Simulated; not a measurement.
# 1 ML Mn on Rh(001), 2 substrate layers: parallel and opposed starts

Wanted: the moments of 1 ML Mn on Rh(001), 2 substrate layers and the energy of each order that was tried.

Program: an electronic-structure code. Level of theory: PBE; plane-wave spin-polarised DFT, collinear, PAW, relaxation of atoms; PAW set soft_1. Results are calculated unless marked as measured.

## (1) Starting point

The cell holds 3 atoms: 2 Rh and 1 Mn. Its edges and angles: a = 2.684 Å, b = 2.684 Å, c = 17.692 Å, α = 90.0°, β = 90.0°, γ = 90.0°. pseudomorphic film on a typed substrate lattice, hard-sphere layer spacings, unrelaxed, 14 A of vacuum. Vacuum lies along c.

## (2) Coarse relaxation

The free atoms are relaxed at fixed cell.

input.yaml

```yaml
crystal:
  lattice:
    - [2.683965, 0.0, 0.0]
    - [0.0, 2.683965, 0.0]
    - [0.0, 0.0, 17.692458]
  atoms:
    - { symbol: Rh, position: [0.0, 0.0, 0.395649] }
    - { symbol: Rh, position: [0.5, 0.5, 0.502918] }
    - { symbol: Mn, position: [0.0, 0.0, 0.604351], spin: 3.5 }
magnetization:
  spin_polarized: true
kpoints:
  mp_grid: { grid: [10, 10, 1] }
hamiltonian:
  xc: pbe
  pseudopotentials: { kind: paw, paw: { folder: soft_1 } }
scf:
  occupations: { method: fermi_dirac, width: 0.1 }
  lower_state_search: "off"
relax:
  adjacent_minimum: "off"
  f_tol: 0.05
  max_steps: 40
```

Started as:

```console
$ dft run input.yaml --threads 4 --pin off --max-ram 8192MiB --backend cpu --events-out ev --progress --plain --runs-dir out
```

Numbers of over 12 decimals in the logs are rounded to 6 here.

Output:

```text
Engine: dft, x86_64-unknown-linux-gnu
Pseudopotentials: kind: paw
Pseudopotential: Rh, paw, valence charge 17, recommended cutoff 420 eV (normal), soft_1/Rh.paw
Pseudopotential: Mn, paw, valence charge 15, recommended cutoff 420 eV (normal), soft_1/Mn.paw
Functional definition: PBE
  parameter kappa = 0.804
  parameter beta = 0.066725
  exchange = pbe_x(kappa = kappa, mu = beta*pi^2/3)
  correlation = pbe_c(beta = beta)
Crystal: 3 atoms, lattice volume = 127.451 Å³
Basis set: ecut = 420 eV, 2503 PW (Γ), exchange–correlation on 36×36×240 points (8 copies of the dense FFT grid, shifted against one another)
Bands: 32, of which v1, the nominal top of the filled ones, is band 25 counted from 1 (24 counted from 0)
Symmetry: 8 space group operations
Space group: P4mm (ITA 99), of the structure as read, at distance tolerance 5.0e-5 Å
Magnetic group: BNS 99.163 (UNI 823), of the structure as read, at distance tolerance 5.0e-5 Å
k-points: 21 of 100
Non-local potential: Rh, projectors of the file, l = 0: 3, l = 1: 2, l = 2: 2, l = 3: 1
Non-local potential: Mn, projectors of the file, l = 0: 3, l = 1: 2, l = 2: 3, l = 3: 1
PAW form: soft (Blöchl's): semilocal exchange-correlation on the pseudo side does not see the compensation charge
PAW one-centre angular grid: Rh, 590 points (default); XC on 64 Gauss nodes
PAW one-centre angular grid: Mn, 590 points (default); XC on 64 Gauss nodes
Initial density: superposition of atomic densities (neutral atoms: chi_scale 0, normalization atom)
Starting moments: Σ|m| = 3.5 μB on 1 of 3 sites
Initial wavefunctions: pseudopotential atomic-orbital guess
Functional: x = pbe(κ = 0.804, μ = 0.219515), c = pbe(β = 0.066725)
SCF iter   1: F=—  HF=-16705.609871 eV  |F-HF|=—  |Δ(HF+E_count)|=         —  Δρ=1.00e-1 (↑5.78e-2 ↓1.00e-1)  dr2=1.14e2  dr2_m=8.31e-1  M=2.525 μB ∫|m|=2.699 μB  β_m=0.30  ethr=3.10e-3  ⟨swp⟩=8.8  Hψ=6614  notcnv=0
preconditioner: auto → LDOS  [metal: Δε(μ)=0.026 eV  Ē_g=5.835 eV  σ=0.100 eV  W_gap=0.07  n_scr=12 (ndim 8)  ℏωp=16.4 eV  f_vac=0.582  D(μ)=5.47/eV (n_scr^D=50)]
spin=Collinear: LDOS preconditioning applied to the charge; magnetization (m = ρ↑ − ρ↓) channel mixes plain (no charge-response kernel on spin).
SCF iter   2: F=—  HF=-16703.777244 eV  |F-HF|=—  |Δ(HF+E_count)|=    1.83e0  Δρ=6.75e-2 (↑4.62e-2 ↓6.75e-2)  dr2=6.46e1  dr2_m=2.07e-1  M=2.871 μB ∫|m|=3.056 μB  β_m=0.30  ethr=3.10e-3  ⟨swp⟩=2.6  Hψ=2527  notcnv=0  defer=7
SCF iter   3: F=—  HF=-16702.591300 eV  |F-HF|=—  |Δ(HF+E_count)|=    1.19e0  Δρ=2.49e-2 (↑2.49e-2 ↓9.95e-3)  dr2=5.57e0  dr2_m=8.92e-2  M=3.438 μB ∫|m|=3.679 μB  β_m=0.30  ethr=3.10e-3  ⟨swp⟩=3.0  Hψ=2408  notcnv=0  defer=7
SCF iter   4: F=—  HF=-16702.465509 eV  |F-HF|=—  |Δ(HF+E_count)|=   1.26e-1  Δρ=1.15e-2 (↑1.15e-2 ↓8.26e-3)  dr2=1.66e-1  dr2_m=9.63e-2  M=3.589 μB ∫|m|=3.859 μB  β_m=0.30  ethr=3.10e-3  ⟨swp⟩=2.8  Hψ=2374  notcnv=0  defer=8
SCF iter   5: F=—  HF=-16702.503640 eV  |F-HF|=—  |Δ(HF+E_count)|=   3.81e-2  Δρ=1.00e-2 (↑1.00e-2 ↓8.95e-3)  dr2=1.87e-2  dr2_m=9.99e-2  M=3.705 μB ∫|m|=3.992 μB  β_m=0.30  ethr=3.39e-4  ⟨swp⟩=2.3  Hψ=1805  notcnv=0  defer=8
Mixer restart at iter 5: flushing history
spin-set hold released at iteration 5 (the charge has settled, or the pull on large starting moments outlasts its swing): the magnetisation degrees of freedom join the quasi-Newton model from the next iteration; the mixer history was flushed
SCF iter   6: F=—  HF=-16702.529126 eV  |F-HF|=—  |Δ(HF+E_count)|=   2.55e-2  Δρ=8.69e-3 (↑7.70e-3 ↓8.69e-3)  dr2=5.39e-2  dr2_m=7.47e-2  M=3.769 μB ∫|m|=4.078 μB  β_m=0.65  ethr=3.81e-5  ⟨swp⟩=1.9  Hψ=1799  notcnv=0  defer=8
SCF iter   7: F=—  HF=-16702.563808 eV  |F-HF|=—  |Δ(HF+E_count)|=   3.47e-2  Δρ=7.87e-3 (↑4.09e-3 ↓7.87e-3)  dr2=1.83e-1  dr2_m=3.91e-2  M=3.879 μB ∫|m|=4.224 μB  β_m=0.64  ethr=3.81e-5  ⟨swp⟩=2.0  Hψ=2012  notcnv=0  defer=8
SCF iter   8: F=—  HF=-16702.581746 eV  |F-HF|=—  |Δ(HF+E_count)|=   1.79e-2  Δρ=2.82e-3 (↑2.46e-3 ↓2.82e-3)  dr2=1.38e-2  dr2_m=7.05e-3  M=3.996 μB ∫|m|=4.403 μB  β_m=0.74  ethr=3.81e-5  ⟨swp⟩=2.0  Hψ=2160  notcnv=0  defer=8
SCF iter   9: F=—  HF=-16702.584613 eV  |F-HF|=—  |Δ(HF+E_count)|=   2.87e-3  Δρ=1.57e-3 (↑1.57e-3 ↓8.20e-4)  dr2=1.62e-2  dr2_m=3.52e-4  M=4.058 μB ∫|m|=4.513 μB  β_m=0.65  ethr=2.83e-5  ⟨swp⟩=2.1  Hψ=2279  notcnv=0  defer=8
[...]
SCF 1 converged in 14 iterations: F = -16702.584369 eV  dr2 = 3.57e-5
[...]
relax step   1: F+E_penalty+E_count = -16702.58436862 eV  Δ(F+E_penalty+E_count) = +0.000e0 eV  max|allowed force component| = 1.129e-1 eV/Å  Δτ_max = 0.0000 Å  (14 SCF iters, dr2 threshold 6.25e-5 eV, accepted)
[...]
Starting moments: Σ|m| = 3.5 μB on 1 of 3 sites; this step starts from the density that it was given
[...]
spin=Collinear: LDOS preconditioning applied to the charge; magnetization (m = ρ↑ − ρ↓) channel mixes plain (no charge-response kernel on spin).
[...]
SCF 2 converged in 11 iterations: F = -16702.585176 eV  dr2 = 5.42e-8
relax step   2: F+E_penalty+E_count = -16702.58517641 eV  Δ(F+E_penalty+E_count) = -8.078e-4 eV  max|allowed force component| = 4.834e-2 eV/Å  Δτ_max = 0.0164 Å  (11 SCF iters, accepted)
SCF converged after 11 iterations
Magnetization: 3.9926 μB (26.4963 up, 22.5037 down)
Absolute magnetization: 4.5058 μB (∫|ρ↑−ρ↓|, with the PAW one-centre terms)
Spin contamination: 0.4975 ħ² per cell (⟨S²⟩ above its minimum at these occupations)
Per-site moments (μB) at R_I (Å): [(-0.201913, 1.107136), (0.158954, 1.079349), (3.653900, 1.079349)]
Free energy (F): -16702.585176 eV
Harris-Foulkes:  -16702.585176 eV  (|F-HF|=1.24e-8)
Internal energy: -16702.403485 eV  (E = F + TS)
E sigma→0 (E₀):  -16702.494331 eV
Entropy (-TS):   -0.181691 eV (-60.564 meV/atom)
Fermi energy:    3.588239 eV
--- Per-component energies (eV) ---
  E_band       = -1203.044136
  E_kinetic    = 1388.225915
  E_local      = -48385.616239  (includes V_loc(G=0)·N_el)
  E_nonlocal   = 1063.064785
  E_hartree    = 23152.512017
  E_xc         = -508.986509
  E_vxc        = -640.833636  (∫ρ·V_xc dr)
  E_paw        = -8537.749336  (= ΣΔE_a)
  E_vpaw       = -932.923918  (= ΣTr[D̂ρ^β])
  E_aug_tail   = 0.000172  (compensation charges beyond the density's cutoff)
  E_ewald      = 15126.145709
  E_smearing   = -0.181691  (= −TS)
  E_closure    = -0.000000  (closes the sum)
  Σ components = -16702.585176   (vs F -16702.585176, Δ=0.00e0)
--- Forces (eV/Å), atoms counted from 1 ---
  atom   1  Rh    -0.00000000     0.00000000     0.04837556
  atom   2  Rh    -0.00000000     0.00000000    -0.02879538
  atom   3  Mn     0.00000000     0.00000000    -0.01948841
  max |Σ_I F_I| component: 9.18e-5 eV/Å
--- Relaxed structure (2 steps of the walk, 2 accepted, 0 SCFs on fresh bases) ---
  F+E_penalty+E_count = -16702.58517641 eV   max|allowed force component| = 4.834e-2 eV/Å
  atoms:
    - { symbol: Rh, position: [0, 0.0, 0.394721] }
    - { symbol: Rh, position: [0.5, 0.5, 0.503192] }
    - { symbol: Mn, position: [0, 0.0, 0.605005] }
```

It took 13 s on 4 threads of Intel Xeon Platinum 8259CL at 2.50GHz (Skylake/Cascade Lake), shared host; peak memory 0.5 GiB; 38 s of CPU time.

The steps of the relaxation:

| step | energy less that of the first step (eV) | largest force component (eV/Å) |
| --- | --- | --- |
| 1 | 0.0000 | 0.1129 |
| 2 | -0.0008 | 0.0483 |

The run keeps the 8 symmetry operations that it works with, so distortions that break them were not tested.

The atoms that moved most (Å):

| atom | dx | dy | dz | length |
| --- | --- | --- | --- | --- |
| Rh1 | 0.000 | 0.000 | -0.016 | 0.016 |
| Mn3 | 0.000 | 0.000 | 0.012 | 0.012 |

Final coordinates:

```cif
data_structure
_symmetry_space_group_name_H-M 'P 1'
_symmetry_Int_Tables_number 1
_cell_length_a 2.6840
_cell_length_b 2.6840
_cell_length_c 17.6925
_cell_angle_alpha 90.000
_cell_angle_beta 90.000
_cell_angle_gamma 90.000
_cell_volume 127.45
loop_
_atom_site_label
_atom_site_type_symbol
_atom_site_fract_x
_atom_site_fract_y
_atom_site_fract_z
_atom_site_occupancy
Rh1 Rh 0.00000 0.00000 0.39472 1
Rh2 Rh 0.50000 0.50000 0.50319 1
Mn3 Mn 0.00000 0.00000 0.60501 1
```

The relaxation ends 0.3 meV an atom lower, with a largest force component of 0.048 eV/Å.

## (3) Relaxing the structure

The relaxation goes on from the geometry reached so far.

input.yaml, the sections that differ from step 2:

```yaml
crystal:
  lattice:
    - [2.683965, 0.0, 0.0]
    - [0.0, 2.683965, 0.0]
    - [0.0, 0.0, 17.692458]
  atoms:
    - { symbol: Rh, position: [0.0, 0.0, 0.39472085] }
    - { symbol: Rh, position: [0.5, 0.5, 0.50319192] }
    - { symbol: Mn, position: [0.0, 0.0, 0.60500524], spin: 3.5 }
kpoints:
  mp_grid: { grid: [14, 14, 1] }
relax:
  adjacent_minimum: "off"
  f_tol: 0.01
  max_steps: 60
# magnetization, hamiltonian, scf: as in step 2
```

Output:

```text
[...]
Crystal: 3 atoms, lattice volume = 127.451 Å³
Basis set: ecut = 420 eV, 2503 PW (Γ), exchange–correlation on 36×36×240 points (8 copies of the dense FFT grid, shifted against one another)
Bands: 32, of which v1, the nominal top of the filled ones, is band 25 counted from 1 (24 counted from 0)
Symmetry: 8 space group operations
[...]
k-points: 36 of 196
[...]
Starting moments: Σ|m| = 3.5 μB on 1 of 3 sites
[...]
SCF iter   1: F=—  HF=-16705.609607 eV  |F-HF|=—  |Δ(HF+E_count)|=         —  Δρ=1.01e-1 (↑5.82e-2 ↓1.01e-1)  dr2=1.16e2  dr2_m=8.37e-1  M=2.531 μB ∫|m|=2.709 μB  β_m=0.30  ethr=3.10e-3  ⟨swp⟩=8.7  Hψ=11206  notcnv=0
[...]
SCF iter  16: F=-16702.581014 eV  HF=-16702.581015 eV  |F-HF|=9.24e-7  |Δ(HF+E_count)|=   1.76e-6  Δρ=3.27e-5 (↑3.05e-5 ↓3.27e-5)  dr2=2.18e-6  dr2_m=9.84e-7  M=4.035 μB ∫|m|=4.497 μB  ethr=5.10e-9  ⟨swp⟩=5.0  Hψ=7904  notcnv=0
SCF 1 converged in 16 iterations: F = -16702.581014 eV  dr2 = 2.18e-6
[...]
relax step   1: F+E_penalty+E_count = -16702.58101359 eV  Δ(F+E_penalty+E_count) = +0.000e0 eV  max|allowed force component| = 8.974e-2 eV/Å  Δτ_max = 0.0000 Å  (16 SCF iters, dr2 threshold 2.50e-6 eV, accepted)
[...]
relax step   2: F+E_penalty+E_count = -16702.58140647 eV  Δ(F+E_penalty+E_count) = -3.929e-4 eV  max|allowed force component| = 3.092e-2 eV/Å  Δτ_max = 0.0075 Å  (6 SCF iters, dr2 threshold 5.03e-7 eV, accepted)
[...]
relax step   4: F+E_penalty+E_count = -16702.58140657 eV  Δ(F+E_penalty+E_count) = -1.069e-7 eV  max|allowed force component| = 3.084e-2 eV/Å  Δτ_max = 0.0000 Å  (11 SCF iters, accepted)
[...]
relax step   6: F+E_penalty+E_count = -16702.58151825 eV  Δ(F+E_penalty+E_count) = -1.117e-4 eV  max|allowed force component| = 3.911e-4 eV/Å  Δτ_max = 0.0046 Å  (10 SCF iters, accepted)
SCF converged after 10 iterations
Magnetization: 4.0463 μB (26.5231 up, 22.4769 down)
Absolute magnetization: 4.4961 μB (∫|ρ↑−ρ↓|, with the PAW one-centre terms)
[...]
Per-site moments (μB) at R_I (Å): [(-0.176784, 1.107136), (0.172645, 1.082169), (3.673573, 1.082169)]
Free energy (F): -16702.581518 eV
[...]
Internal energy: -16702.403196 eV  (E = F + TS)
E sigma→0 (E₀):  -16702.492357 eV
Entropy (-TS):   -0.178322 eV (-59.441 meV/atom)
Fermi energy:    3.585213 eV
[...]
--- Forces (eV/Å), atoms counted from 1 ---
  atom   1  Rh     0.00000000     0.00000000     0.00009755
  atom   2  Rh     0.00000000     0.00000000    -0.00037726
  atom   3  Mn    -0.00000000     0.00000000     0.00032115
  max |Σ_I F_I| component: 4.14e-5 eV/Å
--- Relaxed structure (6 steps of the walk, 4 accepted, 0 SCFs on fresh bases) ---
  F+E_penalty+E_count = -16702.58151825 eV   max|allowed force component| = 3.911e-4 eV/Å
  atoms:
    - { symbol: Rh, position: [0, 0.0, 0.394973] }
    - { symbol: Rh, position: [0.5, 0.5, 0.502786] }
    - { symbol: Mn, position: [0, 0.0, 0.605159] }
```

It took 34 s on 4 threads; peak memory 0.6 GiB.

The steps of the relaxation:

| step | energy less that of the first step (eV) | largest force component (eV/Å) |
| --- | --- | --- |
| 1 | 0.0000 | 0.0897 |
| 2 | -0.0004 | 0.0309 |
| 3 | -0.0003 | 0.0397 |
| 4 | -0.0004 | 0.0308 |
| 5 | -0.0003 | 0.0394 |
| 6 | -0.0005 | 0.0004 |

Relaxation steps 3, 5 were tried and not accepted.

Forces are held to the 8 operations that the run works with; a distortion that breaks them can't arise in this run.

Final coordinates:

```xyz
3
Lattice="2.6840 0.0000 0.0000 0.0000 2.6840 0.0000 0.0000 0.0000 17.6925" Properties=species:S:1:pos:R:3
Rh    0.0000    0.0000    6.9880
Rh    1.3420    1.3420    8.8955
Mn    0.0000    0.0000   10.7068
```

## (4) Start 1: ferro +

The first start has every moment pointing the same way.

input.yaml, the sections that differ from step 3:

```yaml
crystal:
  lattice:
    - [2.683965, 0.0, 0.0]
    - [0.0, 2.683965, 0.0]
    - [0.0, 0.0, 17.692458]
  atoms:
    - { symbol: Rh, position: [0.0, 0.0, 0.39497315] }
    - { symbol: Rh, position: [0.5, 0.5, 0.50278554] }
    - { symbol: Mn, position: [0.0, 0.0, 0.60515933], spin: 3.5 }
checkpoint:
  write: ground.run
  compress: false
  write_wavefunctions: false
  write_every: 100000
# magnetization, kpoints, hamiltonian, scf: as in step 3
# relax: removed
```

Output:

```text
[...]
Crystal: 3 atoms, lattice volume = 127.451 Å³
Basis set: ecut = 420 eV, 2503 PW (Γ)
Bands: 32, of which v1, the nominal top of the filled ones, is band 25 counted from 1 (24 counted from 0)
Symmetry: 8 space group operations
[...]
k-points: 36 of 196
[...]
Starting moments: Σ|m| = 3.5 μB on 1 of 3 sites
[...]
SCF iter   1: F=—  HF=-16705.591840 eV  |F-HF|=—  |Δ(HF+E_count)|=         —  Δρ=1.00e-1 (↑5.81e-2 ↓1.00e-1)  dr2=1.15e2  dr2_m=8.16e-1  M=2.534 μB ∫|m|=2.714 μB  β_m=0.30  ethr=3.10e-3  ⟨swp⟩=8.7  Hψ=11251  notcnv=0
[...]
SCF iter  19: F=-16702.581478 eV  HF=-16702.581478 eV  |F-HF|=3.82e-8  |Δ(HF+E_count)|=   1.95e-7  Δρ=3.88e-6 (↑3.88e-6 ↓3.16e-6)  dr2=8.02e-8  dr2_m=8.84e-9  M=4.046 μB ∫|m|=4.494 μB  ethr=2.04e-10  ⟨swp⟩=1.7  Hψ=6057  notcnv=0
SCF 1 converged in 19 iterations: F = -16702.581478 eV  dr2 = 8.02e-8
[...]
SCF converged after 19 iterations
Magnetization: 4.0461 μB (26.5230 up, 22.4770 down)
Absolute magnetization: 4.4962 μB (∫|ρ↑−ρ↓|, with the PAW one-centre terms)
[...]
Per-site moments (μB) at R_I (Å): [(-0.176934, 1.107136), (0.172564, 1.082169), (3.673546, 1.082169)]
Free energy (F): -16702.581478 eV
[...]
Internal energy: -16702.403159 eV  (E = F + TS)
E sigma→0 (E₀):  -16702.492319 eV
Entropy (-TS):   -0.178319 eV (-59.440 meV/atom)
Fermi energy:    3.585651 eV
[...]
```

The job ended after 9.1 s (4 threads; peak memory 0.54 GiB).

In the SCF lines HF is the Harris–Foulkes energy and dr2 the Hartree energy of the density residual, in eV; the loop may stop once dr2 is under the threshold and the program's other checks hold. Hψ counts applications of the Hamiltonian.

Site moment by atom:

| atom | site moment (μB) |
| --- | --- |
| Rh1 | -0.18 |
| Rh2 | 0.17 |
| Mn3 | 3.67 |

The run ends ferromagnetic, with moments up to 3.67 μB.

(Continued in part 2 of 2.)

[Logs and program files are shortened in this print: banners, set-up blocks, solver, clock and traceback lines can be left out without a mark of their own.]

[Logs are printed without paths, hosts, clocks, repeated set-up lines and the standing remarks that a program may print on its own settings, such as how far it seeks lower states.]

[Hosts, paths, dates, database ids (printed as entryN), source tags and the programs' standing remarks are cut or masked in the printed files.]

[Where a cell is said to come from a database of computed structures, the database is the Materials Project.]
